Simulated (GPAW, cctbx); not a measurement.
# Li2ZnAsI6: deformation density and structure factors from DFT

Aim: compute the bonding part of the density of Li2ZnAsI6, find which reflections carry it, and see how it biases an ordinary refinement.

The cell comes from substitution in a known structure type and wasn't matched to any measured phase. All numbers below are calculated.

## 1. Relax the structure

The density hangs on the geometry, so cell and atoms are relaxed first, with the symmetry held. The cutoff is set higher than for the density because stress converges slowly with plane waves.

Settings: GPAW 26.7.0, PBE, 670 eV, 2×2×2 k-points, Fermi–Dirac width 0.05 eV, BFGS to 0.03 eV/Å.

```text
cell
1.0
     0.000000000    5.712000000    5.712000000
     5.712000000    0.000000000    5.712000000
     5.712000000    5.712000000    0.000000000
I As Zn Li
6 1 1 2
Direct
0.763100000 0.763100000 0.236900000
0.763100000 0.236900000 0.763100000
0.236900000 0.763100000 0.236900000
0.236900000 0.763100000 0.763100000
0.236900000 0.236900000 0.763100000
0.763100000 0.236900000 0.236900000
0.000000000 0.000000000 0.000000000
0.500000000 0.500000000 0.500000000
0.250000000 0.250000000 0.250000000
0.750000000 0.750000000 0.750000000
```

```console
$ OMP_NUM_THREADS=1 mpirun -n 4 gpaw python run.py > gpaw.log
```

```text
BFGS:    0      -21.797169        1.452453
BFGS:    1      -21.973723        1.216068
BFGS:    2      -22.433975        0.161345
BFGS:    3      -22.445673        0.106907
...
BFGS:    7      -22.453392        0.074886
BFGS:    8      -22.455810        0.046725
BFGS:    9      -22.456566        0.013595
cell  8.1792 8.1792 8.1792  60.00 60.00 60.00
volume 386.921 A^3, largest force 0.013 eV/A, largest stress 0.03 GPa
```

After 9 steps the volume has changed by +3.8 % and the energy by -0.659 eV; the largest stress left is 0.03 GPa. It took 2 min on 4 cores of Arm Neoverse V2 (shared host), peak memory 1.1 GiB.

Relaxed structure: Fm-3m (no. 225), a = 11.5672 Å, b = 11.5672 Å, c = 11.5672 Å, α = 90.00°, β = 90.00°, γ = 90.00°.

```
atom  mult.    x    y       z
  I1     24    0    0  0.7505
 As1      4    0    0       0
 Zn1      4  1/2    0       0
 Li1      8  1/4  3/4     3/4
```

## 2. The all-electron density

X-rays see the whole electron density, so the PAW density is rebuilt with its core regions. Subtracting spherical free atoms from the same code cancels the cores and leaves the deformation density Δρ, the part due to bonding.

Settings: PBE, 550 eV, 3×3×3 k-points, Fermi–Dirac width 0.05 eV; primitive cell of 10 atoms.

```console
$ OMP_NUM_THREADS=1 mpirun -n 4 gpaw python run.py > gpaw.log
```

```text
|iter:   1|       0s |  -22.886292 | -0.44 |       |
|iter:   2|       1s |  -22.752027 | -2.42 | -1.20 |
|iter:   3|       2s |  -22.231412 | -1.75 | -1.25 |
...
|iter:   9|       9s |  -22.203571c| -6.86 | -4.00c|
|iter:  10|      10s |  -22.203572c| -7.08 | -4.62c|
|iter:  11|      11s |  -22.203572c| -7.74c| -5.24c|
```

```text
grid (90, 90, 90)  electrons 387.000  moved by bonding 1.542 e
deformation density beyond 0.5 A of the nuclei: max 0.040, min -0.052 e/A^3
atom        x       y       z   Voronoi charge  moment
I 1    0.7505  0.7505  0.2495     -0.196       0.00
I 2    0.7505  0.2495  0.7505     -0.196       0.00
I 3    0.2495  0.7505  0.2495     -0.196       0.00
I 4    0.2495  0.7505  0.7505     -0.196       0.00
I 5    0.2495  0.2495  0.7505     -0.196       0.00
I 6    0.7505  0.2495  0.2495     -0.196       0.00
As7    0.0000  0.0000  0.0000      0.144       0.00
Zn8    0.5000  0.5000  0.5000      0.190       0.00
Li9    0.2500  0.2500  0.2500      0.422       0.00
Li10   0.7500  0.7500  0.7500      0.422       0.00
mean inner potential of superposed free atoms 10.543 V
total magnetic moment 0.000 muB
```

Deformation density in a plane through the shortest contact of the I atom at the origin, in 0.01 e/Å³ (clipped at ±99); x from -1.6 to 4.5 Å, y from 2.4 down to -2.4 Å:

```text
  1   1   0   0   0   0   0   1   1   1  -2   0  -2   0   1   1
  0   0   0   0   0   0   0   0   0   0  -2  -3  -2   0   0   0
  0   0   0   1   1   1   0   0   0   1   2   3   2   1   0   0
  0   0   1   2   2   1   0   0   0   0   2   3   2   0   0   0
  0   1   0   1   3   1   0   1   0  -2  -2   0  -2  -2   0   1
  1   1  -2  -1   .  -1  -3   2   2  -2  -2   .  -1  -2   2   2
  2   1  -3   .   .   .  -4   3   3   0   .   .   .  -1   3   3
  1   1  -2  -1   .  -1  -3   2   2  -1  -2   .  -1  -2   2   2
  0   1   0   1   3   1   0   1   0  -2  -2   0  -2  -2   0   1
  0   0   1   2   2   1   0   0   0   0   2   3   2   0   0   0
  0   0   0   1   1   1   0   0   0   1   2   3   2   1   0   0
  0   0   0   0   0   0   0   0   0   0  -2  -3  -2   0   0   0
  1   1   0   0   0   0   0   1   1   1  -2   0  -2   0   1   1
```

Atoms in or within 0.15 Å of the plane: I (0.0, 0.0), As (2.9, 0.0) Å. Dots mark points within about 0.45 Å of a nucleus; large values next to them are atomic features.

I gains most (-0.20 e) and Li loses most (+0.42 e), as electronegativity suggests. Such charges fall far short of formal ones, since overlapping free atoms already put density on their neighbours. Along the shortest contact from the I atom at the map's origin, I–As at 2.89 Å, Δρ is +0.04 e/Å³ at the midpoint: little piles up between the atoms. At the midpoints of other shortest contacts it is +0.02 (I–Zn, 2.90 Å) e/Å³. Point values carry grid noise of about 0.01 e/Å³. The run needed 11 iterations, 21 s.

## 3. Structure factors

The Fourier components of Δρ, added to those of the free atoms, give the static X-ray structure factors; the Mott–Bethe relation turns them into the Fourier components V of the potential that fast electrons feel.

```text
static structure factors of the conventional cell: F in electrons, V (Mott-Bethe) in volts
   h  k  l      d  |F| table  |F| free   |F| DFT   change   |V| free  |V| DFT  change %
   1  1  1  6.6783    14.969    14.844    14.977    0.132     0.184    0.166     -9.5
   0  2  0  5.7836   619.006   619.193   620.574    1.380     3.251    3.114     -4.2
   0  2  2  4.0896   138.036   138.151   141.322    3.172     0.487    0.330    -32.3
   1  3  1  3.4876     7.683     7.751     8.003    0.252     0.102    0.093     -8.9
   2  2  2  3.3392   894.813   895.339   896.266    0.927     4.908    4.877     -0.6
   0  4  0  2.8918  1283.948  1284.542  1284.107   -0.434     6.524    6.535      0.2
   1  3  3  2.6537     2.196     2.503     2.681    0.178     0.051    0.047     -7.3
   0  4  2  2.5865   532.116   532.203   532.186   -0.017     2.373    2.373      0.0
   2  4  2  2.3611   120.565   121.184   120.471   -0.713     0.443    0.455      2.7
   3  3  3  2.2261     2.172     1.762     1.721   -0.041     0.015    0.015        -
   1  5  1  2.2261    15.222    15.644    15.787    0.143     0.092    0.089     -2.3
   0  4  4  2.0448  1153.432  1153.402  1152.353   -1.049     4.885    4.898      0.3
   1  5  3  1.9552    10.766    11.188    11.165   -0.023     0.057    0.057      0.5
   2  4  4  1.9279   482.465   482.027   481.448   -0.578     1.870    1.877      0.3
```

The largest X-ray change is +3.17 e on 022, 2.3 % of |F|. For electrons V goes as (Z − F)/g², so a change of F counts against Z − F, which is small at low angle and wherever the atoms' terms cancel: |V| of 022 moves by -32.3 % (0.49 to 0.33 V) against +2.3 % in |F|. The last three rows still change by up to 1.05 e; the table stops while the angles are still low. The tabulated Hartree–Fock atoms differ from the free DFT atoms by up to 0.62 e, so the choice of reference atom matters too.

## 4. Which functional?

The same geometry is run with other functionals, to see whether the bonding signal is larger than the spread between approximations. Free atoms are LDA for LDA and PBE otherwise; meta-GGAs and hybrids keep PBE cores. Any other changed setting is in the row's label.

```csv
run,ΔF 022 (e),ΔF 020 (e),ΔF 044 (e),q(I) (e),moved (e),time
PBE,+3.172,+1.380,-1.049,-0.196,1.542,21 s
LDA,+3.032,+1.214,-0.999,-0.183,1.454,18 s
r2SCAN,+3.368,+1.431,-1.329,-0.216,1.721,45 s
```

At the base's settings ΔF(022) spans +3.032 to +3.368 e, a spread of 11 % of the PBE value; over the three listed reflections the spread is at most 31 %, so the sign holds and the size hangs on the functional. Times are from shared hosts.

## 5. What a spherical-atom refinement makes of it

Routine crystallography fits spherical atoms. To see the bias, intensities are simulated from tabulated atoms plus the DFT change ΔF, so that bonding alone can misfit (17932 reflections of the full sphere, merged to the counts below, to 0.45 Å, 1.5 % proportional noise plus counting noise, assumed isotropic U as listed, Δρ smeared by the mean U) and refined with cctbx over different ranges.

| range | data | R1 | GooF | U I1 (true 0.0059) | U As1 (true 0.007) | U Zn1 (true 0.0073) | U Li1 (true 0.0127) | largest shift (Å) | Δρ max, min (e/Å³) |
| --- | --- | --- | --- | --- | --- | --- | --- | --- | --- |
| all data | 509 | 0.0037 | 0.98 | 0.0059 | 0.0070 | 0.0073 | 0.0134 | 0.0001 | 0.30, -0.35 |
| low resolution, d > 0.84 | 98 | 0.0024 | 0.93 | 0.0060 | 0.0072 | 0.0073 | 0.0138 | 0.0000 | 0.10, -0.10 |
| high order, d < 0.75 | 378 | 0.0046 | 0.97 | 0.0059 | 0.0070 | 0.0073 | 0.0132 | 0.0001 | 0.25, -0.32 |
| occupancies free, d > 0.7 | 157 | 0.0027 | 1.00 | 0.0060 | 0.0069 | 0.0073 | 0.0136 | 0.0001 | 0.12, -0.20 |

With all data GooF is 0.98, so at this noise the bonding hardly shows; the top residual peak lies 1.62 Å from As and 2.08 Å from I. No U is off by more than 3 s.u. at low resolution. With I1 held at 1 and the scale free, the other occupancies refine to As1 0.996(0.002), Zn1 0.999(0.002) and Li1 0.993(0.025), within three s.u. of full.

## 6. Answer

Bonding moves 1.54 e in the primitive cell of Li2ZnAsI6 and changes the structure factors of the conventional cell in the table above by at most 3.17 e (022, 2.3 %). The shortest bond, I–As, has Δρ = +0.04 e/Å³ at its midpoint. At the base's settings ΔF(022) spans +3.032 to +3.368 e, a spread of 11 % of the PBE value; over the three listed reflections the spread is at most 31 %, so the sign holds and the size hangs on the functional. With all data GooF is 0.98, so at this noise the bonding hardly shows. Limits: static density, frozen cores, no spin–orbit coupling.

[Outputs are excerpts: Python notices, other lines and further rows are left out; steps that failed or that the build refused (PBEsol, TPSS) are not shown.]

[Logs are printed without paths, hosts, clocks, repeated set-up lines and the standing remarks that a program may print on its own settings, such as how far it seeks lower states.]
